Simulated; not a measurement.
**A ladder of settings on twisted Zr2CO2 MXene/1T-TaS2 bilayer, 21.79° (56 atoms)**

One fixed geometry of twisted Zr2CO2 MXene/1T-TaS2 bilayer, 21.79° (56 atoms) is solved on a ladder of settings. A setting counts as converged where the r.m.s. difference of forces stays under 1 % of the r.m.s. force.

Calculated with an electronic-structure code; Kohn-Sham DFT, PBE+D4, PAW (set soft_2), plane waves.

### Step 1. The structure

The cell holds 56 atoms: 7 C, 14 Zr, 14 O, 7 Ta and 14 S. Cell: a = 8.824 Å, b = 8.824 Å, c = 22.570 Å, α = 90.0°, β = 90.0°, γ = 120.0°. It derives from Zr2CO2 and TaS2. Zr2CO2 MXene (a = 3.31 Å) under 1T-TaS2 (a = 3.36 Å), bilayer, commensurate cell of 7 unit cells a layer, twist 21.79 deg, both strained to the mean lattice constant; facing planes 2.91 Å apart; 12 Å of vacuum; layers as built, displaced by a Gaussian of 0.01 Å. Regions: layer 1, 35 atoms (7 C, 14 Zr and 14 O); layer 2, 21 atoms (7 Ta and 14 S). Vacuum lies along c.

Before any run, some limits are plain. The electron count is odd and the run has no spin polarisation. Spin–orbit coupling is left out, which matters for the levels of the heavy elements.

### Step 2. Plane-wave single point

This run is the reference for what follows, at a cutoff of 420 eV.

input.yaml

```yaml
crystal:
  lattice:
    - [8.8236, 0.0, 0.0]
    - [-4.4118, 7.64146, 0.0]
    - [0.0, 0.0, 22.57]
  atoms:
    - { symbol: C, position: [0.00155, 0.99951, 0.36737] }
    - { symbol: Zr, position: [0.19377, 0.23998, 0.42861] }
    - { symbol: Zr, position: [0.23732, 0.04589, 0.30706] }
    - { symbol: O, position: [0.23793, 0.0466, 0.4692] }
    - { symbol: O, position: [0.19037, 0.23917, 0.26584] }
    - { symbol: C, position: [0.14157, 0.42809, 0.36718] }
    - { symbol: Zr, position: [0.33387, 0.66772, 0.429] }
    - { symbol: Zr, position: [0.38022, 0.47686, 0.30711] }
    - { symbol: O, position: [0.38294, 0.47771, 0.46957] }
    - { symbol: O, position: [0.33551, 0.66955, 0.26597] }
    - { symbol: C, position: [0.28912, 0.85834, 0.36754] }
    - { symbol: Zr, position: [0.47592, 0.09652, 0.42888] }
    - { symbol: Zr, position: [0.52247, 0.90161, 0.30681] }
    - { symbol: O, position: [0.5227, 0.90356, 0.47032] }
    - { symbol: O, position: [0.47669, 0.09491, 0.26596] }
    - { symbol: C, position: [0.42746, 0.28469, 0.36715] }
    - { symbol: Zr, position: [0.61983, 0.52483, 0.42865] }
    - { symbol: Zr, position: [0.66698, 0.33169, 0.30713] }
    - { symbol: O, position: [0.66795, 0.3344, 0.46886] }
    - { symbol: O, position: [0.61854, 0.52493, 0.26559] }
    - { symbol: C, position: [0.57014, 0.71504, 0.36937] }
    - { symbol: Zr, position: [0.76218, 0.95108, 0.4291] }
    - { symbol: Zr, position: [0.80974, 0.76353, 0.30758] }
    - { symbol: O, position: [0.80925, 0.76015, 0.46995] }
    - { symbol: O, position: [0.76186, 0.95268, 0.26594] }
    - { symbol: C, position: [0.71353, 0.14288, 0.36799] }
    - { symbol: Zr, position: [0.90296, 0.37953, 0.42807] }
    - { symbol: Zr, position: [0.95259, 0.19072, 0.30677] }
    - { symbol: O, position: [0.95507, 0.19302, 0.46929] }
    - { symbol: O, position: [0.90511, 0.38205, 0.26575] }
    - { symbol: C, position: [0.85488, 0.5696, 0.36795] }
    - { symbol: Zr, position: [0.04966, 0.81044, 0.42795] }
    - { symbol: Zr, position: [0.09588, 0.62104, 0.30742] }
    - { symbol: O, position: [0.09536, 0.61817, 0.46969] }
    - { symbol: O, position: [0.04862, 0.81045, 0.26493] }
    - { symbol: Ta, position: [0.468, 0.06504, 0.66618] }
    - { symbol: S, position: [0.7051, 0.25517, 0.73419] }
    - { symbol: S, position: [0.65811, 0.01701, 0.59787] }
    - { symbol: Ta, position: [0.3261, 0.34998, 0.66661] }
    - { symbol: S, position: [0.56385, 0.54059, 0.73435] }
    - { symbol: S, position: [0.51326, 0.30092, 0.59879] }
    - { symbol: Ta, position: [0.6084, 0.78006, 0.66551] }
    - { symbol: S, position: [0.84682, 0.96872, 0.73364] }
    - { symbol: S, position: [0.80003, 0.73094, 0.59845] }
    - { symbol: Ta, position: [0.89451, 0.20777, 0.66555] }
    - { symbol: S, position: [0.13284, 0.39686, 0.73402] }
    - { symbol: S, position: [0.08712, 0.16024, 0.59893] }
    - { symbol: Ta, position: [0.75376, 0.49542, 0.6668] }
    - { symbol: S, position: [0.98951, 0.68491, 0.73451] }
    - { symbol: S, position: [0.94373, 0.446, 0.59913] }
    - { symbol: Ta, position: [0.03724, 0.91957, 0.66653] }
    - { symbol: S, position: [0.27639, 0.11095, 0.73399] }
    - { symbol: S, position: [0.22649, 0.87343, 0.59813] }
    - { symbol: Ta, position: [0.17957, 0.63523, 0.66686] }
    - { symbol: S, position: [0.42135, 0.82621, 0.73443] }
    - { symbol: S, position: [0.37191, 0.58875, 0.59871] }
kpoints:
  mp_grid: { grid: [2, 2, 1] }
hamiltonian:
  xc: pbe
  dispersion: d4
scf:
  occupations: { method: fermi_dirac, width: 0.025 }
output:
  forces: true
  populations: intrinsic
  dos:
    method: { smearing: { sigma: 0.08 } }
    de: 0.1
    projected:
      site_lists:
        C: [C]
        O: [O]
        S: [S]
        Ta: [Ta]
        Zr: [Zr]
        layer_1: [0, 1, 2, 3, 4, 5, 6, 7, 8, 9, 10, 11, 12, 13, 14, 15, 16, 17, 18, 19, 20, 21, 22, 23, 24, 25, 26, 27, 28, 29, 30, 31, 32, 33, 34]
        layer_2: [35, 36, 37, 38, 39, 40, 41, 42, 43, 44, 45, 46, 47, 48, 49, 50, 51, 52, 53, 54, 55]
  eigenvalues: true
  write_density: true
  write_potential: true
  volumetric_format: npy
  elf: true
```

Launch:

```console
dft run input.yaml --threads 4 --pin off --max-ram 8192MiB --backend cpu --events-out ev --progress --plain --runs-dir out
```

Numbers of over 12 decimals in the logs are rounded to 6 here.

Output:

```text
Engine: dft, aarch64-unknown-linux-gnu
Pseudopotentials: kind: paw
Pseudopotential: C, paw, valence charge 4, recommended cutoff 420 eV (normal), C.paw
Pseudopotential: Zr, paw, valence charge 12, recommended cutoff 420 eV (normal), Zr.paw
Pseudopotential: O, paw, valence charge 6, recommended cutoff 420 eV (normal), O.paw
Pseudopotential: Ta, paw, valence charge 13, recommended cutoff 420 eV (normal), Ta.paw
Pseudopotential: S, paw, valence charge 6, recommended cutoff 420 eV (normal), S.paw
[... 5 lines on functional and potentials left out ...]
Crystal: 56 atoms, lattice volume = 1521.786 Å³
Basis set: ecut = 420 eV, 29793 PW (Γ), exchange–correlation on 120×120×320 points (8 copies of the dense FFT grid, shifted against one another)
Bands: 284, of which v1, the nominal top of the filled ones, is band 228 counted from 1 (227 counted from 0)
Symmetry: 1 space group operations
Space group: P1 (ITA 1), of the structure as read, at distance tolerance 1.2e-4 Å
k-points: 4
[... 11 lines on functional and potentials left out ...]
Initial density: superposition of atomic densities (neutral atoms: chi_scale 0, normalization atom), corrected by the library's trained network
Initial wavefunctions: pseudopotential atomic-orbital guess
Functional: x = pbe(κ = 0.804, μ = 0.219515), c = pbe(β = 0.066725)
SCF iter   1: F=—  HF=-150504.639155 eV  |F-HF|=—  |Δ(HF+E_count)|=         —  Δρ=3.64e-3  dr2=5.62e-1  ethr=1.77e-3  ⟨swp⟩=8.2  Hψ=5244  notcnv=0  defer=36
preconditioner: auto → LDOS  [metal: Δε(μ)=0.007 eV  Ē_g=8.810 eV  σ=0.025 eV  W_gap=0.07  n_scr=286 (ndim 8)  ℏωp=16.1 eV  f_vac=0.413  D(μ)=43.91/eV (n_scr^D=310)  β→1.0]
SCF iter   2: F=—  HF=-150504.856516 eV  |F-HF|=—  |Δ(HF+E_count)|=   2.17e-1  Δρ=6.57e-3  dr2=1.91e0  ethr=1.23e-4  ⟨swp⟩=3.8  Hψ=2270  notcnv=0  defer=180
SCF iter   3: F=—  HF=-150504.592143 eV  |F-HF|=—  |Δ(HF+E_count)|=   2.64e-1  Δρ=1.60e-3  dr2=2.90e-1  ethr=1.23e-4  ⟨swp⟩=3.0  Hψ=1695  notcnv=0  defer=180
SCF iter   4: F=—  HF=-150504.589591 eV  |F-HF|=—  |Δ(HF+E_count)|=   2.55e-3  Δρ=2.01e-3  dr2=2.56e-1  ethr=6.38e-5  ⟨swp⟩=2.2  Hψ=1742  notcnv=0  defer=174
SCF iter   5: F=—  HF=-150504.553592 eV  |F-HF|=—  |Δ(HF+E_count)|=   3.60e-2  Δρ=8.75e-4  dr2=7.35e-2  ethr=5.63e-5  ⟨swp⟩=2.2  Hψ=1477  notcnv=0  defer=174
SCF iter   6: F=—  HF=-150504.549037 eV  |F-HF|=—  |Δ(HF+E_count)|=   4.55e-3  Δρ=9.00e-4  dr2=3.02e-2  ethr=1.61e-5  ⟨swp⟩=2.0  Hψ=1581  notcnv=0  defer=174
SCF iter   7: F=—  HF=-150504.544474 eV  |F-HF|=—  |Δ(HF+E_count)|=   4.56e-3  Δρ=3.12e-4  dr2=6.62e-3  ethr=6.65e-6  ⟨swp⟩=2.0  Hψ=1528  notcnv=0  defer=174
SCF iter   8: F=—  HF=-150504.544558 eV  |F-HF|=—  |Δ(HF+E_count)|=   8.43e-5  Δρ=2.21e-4  dr2=3.00e-3  ethr=1.46e-6  ⟨swp⟩=2.0  Hψ=1615  notcnv=0  defer=174
SCF iter   9: F=—  HF=-150504.544407 eV  |F-HF|=—  |Δ(HF+E_count)|=   1.51e-4  Δρ=1.39e-4  dr2=1.41e-3  ethr=6.59e-7  ⟨swp⟩=2.0  Hψ=1273  notcnv=0  defer=174
SCF iter  10: F=—  HF=-150504.544220 eV  |F-HF|=—  |Δ(HF+E_count)|=   1.87e-4  Δρ=1.03e-4  dr2=5.26e-4  ethr=3.10e-7  ⟨swp⟩=2.0  Hψ=1199  notcnv=0  defer=174
SCF iter  11: F=—  HF=-150504.544235 eV  |F-HF|=—  |Δ(HF+E_count)|=   1.52e-5  Δρ=8.70e-5  dr2=2.25e-4  ethr=1.16e-7  ⟨swp⟩=2.0  Hψ=1411  notcnv=0  defer=174
SCF iter  12: F=—  HF=-150504.544247 eV  |F-HF|=—  |Δ(HF+E_count)|=   1.19e-5  Δρ=4.09e-5  dr2=7.41e-5  ethr=4.95e-8  ⟨swp⟩=2.0  Hψ=1529  notcnv=0  defer=174
SCF iter  13: F=—  HF=-150504.543175 eV  |F-HF|=—  |Δ(HF+E_count)|=   1.07e-3  Δρ=1.94e-5  dr2=1.11e-5  ethr=1.63e-8  ⟨swp⟩=2.2  Hψ=1415  notcnv=0  defer=174
SCF iter  14: F=—  HF=-150504.543177 eV  |F-HF|=—  |Δ(HF+E_count)|=   2.26e-6  Δρ=1.33e-5  dr2=6.27e-6  ethr=2.45e-9  ⟨swp⟩=2.2  Hψ=1421  notcnv=0  defer=174
SCF iter  15: F=—  HF=-150504.543178 eV  |F-HF|=—  |Δ(HF+E_count)|=   8.46e-7  Δρ=1.02e-5  dr2=5.04e-6  ethr=1.38e-9  ⟨swp⟩=2.0  Hψ=1402  notcnv=0  defer=174
SCF iter  16: F=—  HF=-150504.543178 eV  |F-HF|=—  |Δ(HF+E_count)|=   3.88e-7  Δρ=7.73e-6  dr2=2.30e-6  ethr=1.11e-9  ⟨swp⟩=2.0  Hψ=1261  notcnv=0  defer=174
SCF iter  17: F=—  HF=-150504.543178 eV  |F-HF|=—  |Δ(HF+E_count)|=   3.85e-7  Δρ=5.05e-6  dr2=1.27e-6  ethr=5.06e-10  ⟨swp⟩=2.0  Hψ=1278  notcnv=0  defer=174
SCF iter  18: F=—  HF=-150504.543179 eV  |F-HF|=—  |Δ(HF+E_count)|=   1.15e-7  Δρ=3.18e-6  dr2=4.46e-7  ethr=2.80e-10  ⟨swp⟩=2.0  Hψ=1217  notcnv=0  defer=174
SCF iter  19: F=—  HF=-150504.543179 eV  |F-HF|=—  |Δ(HF+E_count)|=   8.51e-8  Δρ=2.52e-6  dr2=1.67e-7  ethr=9.81e-11  ⟨swp⟩=2.0  Hψ=1231  notcnv=0  defer=174
SCF iter  20: F=-150504.543179 eV  HF=-150504.543179 eV  |F-HF|=3.18e-8  |Δ(HF+E_count)|=   1.05e-7  Δρ=1.41e-6  dr2=4.49e-8  ethr=2.20e-11  ⟨swp⟩=22.8  Hψ=9985  notcnv=0
SCF 1 converged in 20 iterations: F = -150504.543179 eV  dr2 = 4.49e-8
  greatest PAW one-centre occupation: 0.999 electrons in one spin orbital (limit 2), on the Ta atom at site 47 (counted from 0), in its partial waves of l = 0
WARN: The output density's exchange-correlation potential varies sharply where the density is thin. Do not read a vacuum level from v_tot or v_xc, or from such a field of the output density. On a cell that repeats whose density bears no net charge and no dipole along the vacuum's axis use v_es (v_loc + v_h of the components); [...]
SCF converged after 20 iterations
Free energy (F): -150504.543179 eV
Harris-Foulkes:  -150504.543179 eV  (|F-HF|=3.18e-8)
Internal energy: -150504.456188 eV  (E = F + TS)
E sigma→0 (E₀):  -150504.499683 eV
Entropy (-TS):   -0.086991 eV (-1.553 meV/atom)
Fermi energy:    4.479229 eV
--- Per-component energies (eV) ---
  E_band       = -5962.220210
  E_kinetic    = 11809.261277
  E_local      = -236369.811914  (includes V_loc(G=0)·N_el)
  E_nonlocal   = 2426.751977
  E_hartree    = 112884.523776
  E_xc         = -6547.422401
  E_vxc        = -7093.381022  (∫ρ·V_xc dr)
  E_paw        = -111422.786474  (= ΣΔE_a)
  E_vpaw       = -2504.129502  (= ΣTr[D̂ρ^β])
  E_aug_tail   = 0.035508  (compensation charges beyond the density's cutoff)
  E_ewald      = 76726.854354
  E_disp       = -11.862291  (pairwise vdW)
  E_smearing   = -0.086991  (= −TS)
  E_closure    = -0.000000  (closes the sum)
  Σ components = -150504.543179   (vs F -150504.543179, Δ=0.00e0)
--- Forces (eV/Å), atoms counted from 1 ---
  atom   1  C     -0.15429193    -0.05093902     0.16511089
  atom   2  Zr    -0.31561667    -0.05680750     0.58775203
  atom   3  Zr     0.05498542     0.32217425    -0.86378995
  atom   4  O     -0.01618069     0.12618590    -0.26807096
  atom   5  O      0.03632410    -0.05591560     0.38190931
  atom   6  C      0.15814612     0.10596286     0.09906841
  atom   7  Zr    -0.07253632    -0.07973971     0.73746287
  atom   8  Zr     0.18339352    -0.23737041    -0.74321422
  atom   9  O     -0.02458653    -0.20586510    -0.38086300
  atom  10  O     -0.06913893    -0.21272702     0.28156844
  atom  11  C     -0.37826227    -0.15127045     0.11324425
  atom  12  Zr     0.30171954    -0.12073537     0.48682308
  atom  13  Zr    -0.01531824     0.53673962    -0.53517443
  atom  14  O     -0.00265888     0.10563299    -0.50471900
[...]
atom  55  S     -0.11308570    -0.01006726     0.17964982
  atom  56  S     -0.13832099    -0.02777938    -0.13403790
  max |Σ_I F_I| component: 8.46e-5 eV/Å
--- Band table (eV) ---
  k-point 0: bands = ["-64.3865", "-64.3761", "-64.3699", "-64.3482", [... 268 levels ...], "7.8360", "7.8478", "7.9800", "7.9927", "8.0031", "8.0072", "8.0286", "8.0470", "8.1588", "8.1633", "8.1826", "8.1974"]
[...]
--- intrinsic populations: 56 sites ---
  site symbol       q [e]
     0      C      4.9583
     1     Zr     10.8526
     2     Zr     10.8384
[...]
55      S      6.2581
  spilling = -0.000000 (of n_electrons = 455.000000)
```

The job ended after 1.9 min (4 threads of Arm Neoverse V2, shared host; peak memory 6.3 GiB; 7.5 min of CPU time).

In the SCF lines HF is the Harris–Foulkes energy and dr2 the Hartree energy of the density residual, in eV; the loop may stop once dr2 is under the threshold and the program's other checks hold. Hψ counts applications of the Hamiltonian.

The program notes that it cut back its work space to fit the memory limit and the exchange-correlation potential is rough where the density is thin.

The run gave:

* free energy: -150504.5432 eV
* free energy per atom: -2687.5811 eV/atom
* SCF cycles: 20
* r.m.s. force component: 0.283 eV/Å
* longest force: 0.9267 eV/Å
* Fermi energy: 4.479 eV
* levels partly filled by over 2 per cent: 14
* potential in mid-vacuum, over the Fermi level: 4.993 eV
* potential 4.5 Å over the upper face: 5 eV
* potential 4.5 Å under the lower face: 4.983 eV

The r.m.s. force component of 0.28 eV/Å sets the scale for the differences below.

### Step 3. Functional RPBE+D4

This functional strengthens the gradient correction of exchange, which tends to weaken binding against PBE. Besides, the parameters of the dispersion term change with the functional.

This step: Kohn-Sham DFT, RPBE+D4, PAW (set soft_2), plane waves.

input.yaml: that of step 2 with these lines changed.

```diff
@@ -10,3 +10,3 @@
 hamiltonian:
-  xc: pbe
+  xc: rpbe
   dispersion: d4
@@ -16,5 +16,5 @@
   forces: true
-  populations: intrinsic
+  populations: true
   dos:
-    method: { smearing: { sigma: 0.08 } }
+    method: { smearing: { sigma: 0.1 } }
     de: 0.1
@@ -30,5 +30 @@
   eigenvalues: true
-  write_density: true
-  write_potential: true
-  volumetric_format: npy
-  elf: true
```

Output:

```text
[...]
Crystal: 56 atoms, lattice volume = 1521.786 Å³
Basis set: ecut = 420 eV, 29793 PW (Γ), exchange–correlation on 120×120×320 points (8 copies of the dense FFT grid, shifted against one another)
Bands: 284, of which v1, the nominal top of the filled ones, is band 228 counted from 1 (227 counted from 0)
Symmetry: 1 space group operations
[...]
k-points: 4
[...]
SCF iter   1: F=—  HF=-150782.027541 eV  |F-HF|=—  |Δ(HF+E_count)|=         —  Δρ=3.84e-3  dr2=5.75e-1  ethr=1.77e-3  ⟨swp⟩=8.2  Hψ=5103  notcnv=0  defer=76
[...]
SCF iter  19: F=—  HF=-150781.939846 eV  |F-HF|=—  |Δ(HF+E_count)|=   7.19e-9  Δρ=2.21e-6  dr2=1.69e-7  ethr=7.63e-11  ⟨swp⟩=2.0  Hψ=1157  notcnv=0  defer=174
SCF iter  20: F=-150781.939846 eV  HF=-150781.939846 eV  |F-HF|=1.82e-8  |Δ(HF+E_count)|=   6.16e-8  Δρ=1.08e-6  dr2=4.15e-8  ethr=2.20e-11  ⟨swp⟩=17.5  Hψ=5599  notcnv=0
SCF 1 converged in 20 iterations: F = -150781.939846 eV  dr2 = 4.15e-8
[...]
SCF converged after 20 iterations
Free energy (F): -150781.939846 eV
[...]
Internal energy: -150781.854797 eV  (E = F + TS)
E sigma→0 (E₀):  -150781.897322 eV
Entropy (-TS):   -0.085049 eV (-1.519 meV/atom)
Fermi energy:    4.583379 eV
[...]
Σ components = -150781.939846   (vs F -150781.939846, Δ=0.00e0)
--- Forces (eV/Å), atoms counted from 1 ---
  atom   1  C     -0.15299246    -0.05005780     0.16636128
  atom   2  Zr    -0.31518344    -0.05436077     0.55070860
  atom   3  Zr     0.05632759     0.32467588    -0.80680548
  atom   4  O     -0.01855785     0.12701169    -0.20448458
[...]
atom  56  S     -0.14040283    -0.02760808    -0.15413272
  max |Σ_I F_I| component: 6.75e-5 eV/Å
--- Band table (eV) ---
[...]
--- Löwdin populations: 56 sites ---
  site symbol       q [e]
     0      C      4.9141
     1     Zr     10.8247
     2     Zr     10.8116
[...]
55      S      6.2005
  spilling = 0.005579 (of n_electrons = 455.000000)
```

The job ended after 1.7 min (4 threads; peak memory 6.3 GiB; 6.6 min of CPU time).

Forces differ from the reference by 22 meV/Å r.m.s., 7.9 % of their size.

### Step 4. Dispersion off

The dispersion term is taken out, to show its share in the forces. Such a term doesn't depend on the density, so the levels stay.

This step: Kohn-Sham DFT, PBE, PAW (set soft_2), plane waves.

input.yaml: that of step 3 with these lines changed.

```diff
@@ -10,4 +10,3 @@
 hamiltonian:
-  xc: rpbe
-  dispersion: d4
+  xc: pbe
 scf:
@@ -16,3 +15,3 @@
   forces: true
-  populations: true
+  populations: intrinsic
   dos:
```

Output:

```text
[...]
Crystal: 56 atoms, lattice volume = 1521.786 Å³
Basis set: ecut = 420 eV, 29793 PW (Γ), exchange–correlation on 120×120×320 points (8 copies of the dense FFT grid, shifted against one another)
Bands: 284, of which v1, the nominal top of the filled ones, is band 228 counted from 1 (227 counted from 0)
Symmetry: 1 space group operations
[...]
k-points: 4
[...]
SCF iter   1: F=—  HF=-150492.776864 eV  |F-HF|=—  |Δ(HF+E_count)|=         —  Δρ=3.64e-3  dr2=5.62e-1  ethr=1.77e-3  ⟨swp⟩=8.2  Hψ=5244  notcnv=0  defer=36
[...]
SCF iter  19: F=—  HF=-150492.680888 eV  |F-HF|=—  |Δ(HF+E_count)|=   8.51e-8  Δρ=2.52e-6  dr2=1.67e-7  ethr=9.81e-11  ⟨swp⟩=2.0  Hψ=1231  notcnv=0  defer=174
SCF iter  20: F=-150492.680888 eV  HF=-150492.680888 eV  |F-HF|=3.17e-8  |Δ(HF+E_count)|=   1.05e-7  Δρ=1.41e-6  dr2=4.50e-8  ethr=2.20e-11  ⟨swp⟩=17.0  Hψ=5465  notcnv=0
SCF 1 converged in 20 iterations: F = -150492.680888 eV  dr2 = 4.50e-8
[...]
SCF converged after 20 iterations
Free energy (F): -150492.680888 eV
[...]
Internal energy: -150492.593897 eV  (E = F + TS)
E sigma→0 (E₀):  -150492.637392 eV
Entropy (-TS):   -0.086991 eV (-1.553 meV/atom)
Fermi energy:    4.479229 eV
[...]
Σ components = -150492.680888   (vs F -150492.680888, Δ=0.00e0)
--- Forces (eV/Å), atoms counted from 1 ---
  atom   1  C     -0.15504320    -0.04884845     0.15713740
  atom   2  Zr    -0.31612805    -0.05723679     0.54239597
  atom   3  Zr     0.05439913     0.32137562    -0.90053099
  atom   4  O     -0.01708659     0.12420042    -0.21932561
[...]
atom  56  S     -0.13770027    -0.02984732    -0.14773779
  max |Σ_I F_I| component: 8.28e-5 eV/Å
--- Band table (eV) ---
[...]
--- intrinsic populations: 56 sites ---
  site symbol       q [e]
     0      C      4.9583
     1     Zr     10.8526
     2     Zr     10.8384
[...]
55      S      6.2581
  spilling = 0.000000 (of n_electrons = 455.000000)
```

It took 98 s on 4 threads; peak memory 6.3 GiB.

Forces differ from the reference by 33 meV/Å r.m.s., 12 % of their size.

(Part 1 of 3 ends here.)

[Logs are printed without paths, hosts, clocks, repeated set-up lines and the standing remarks that a program may print on its own settings, such as how far it seeks lower states.]

[Hosts, paths, dates, database ids (printed as entryN), source tags and the programs' standing remarks are cut or masked in the printed files.]
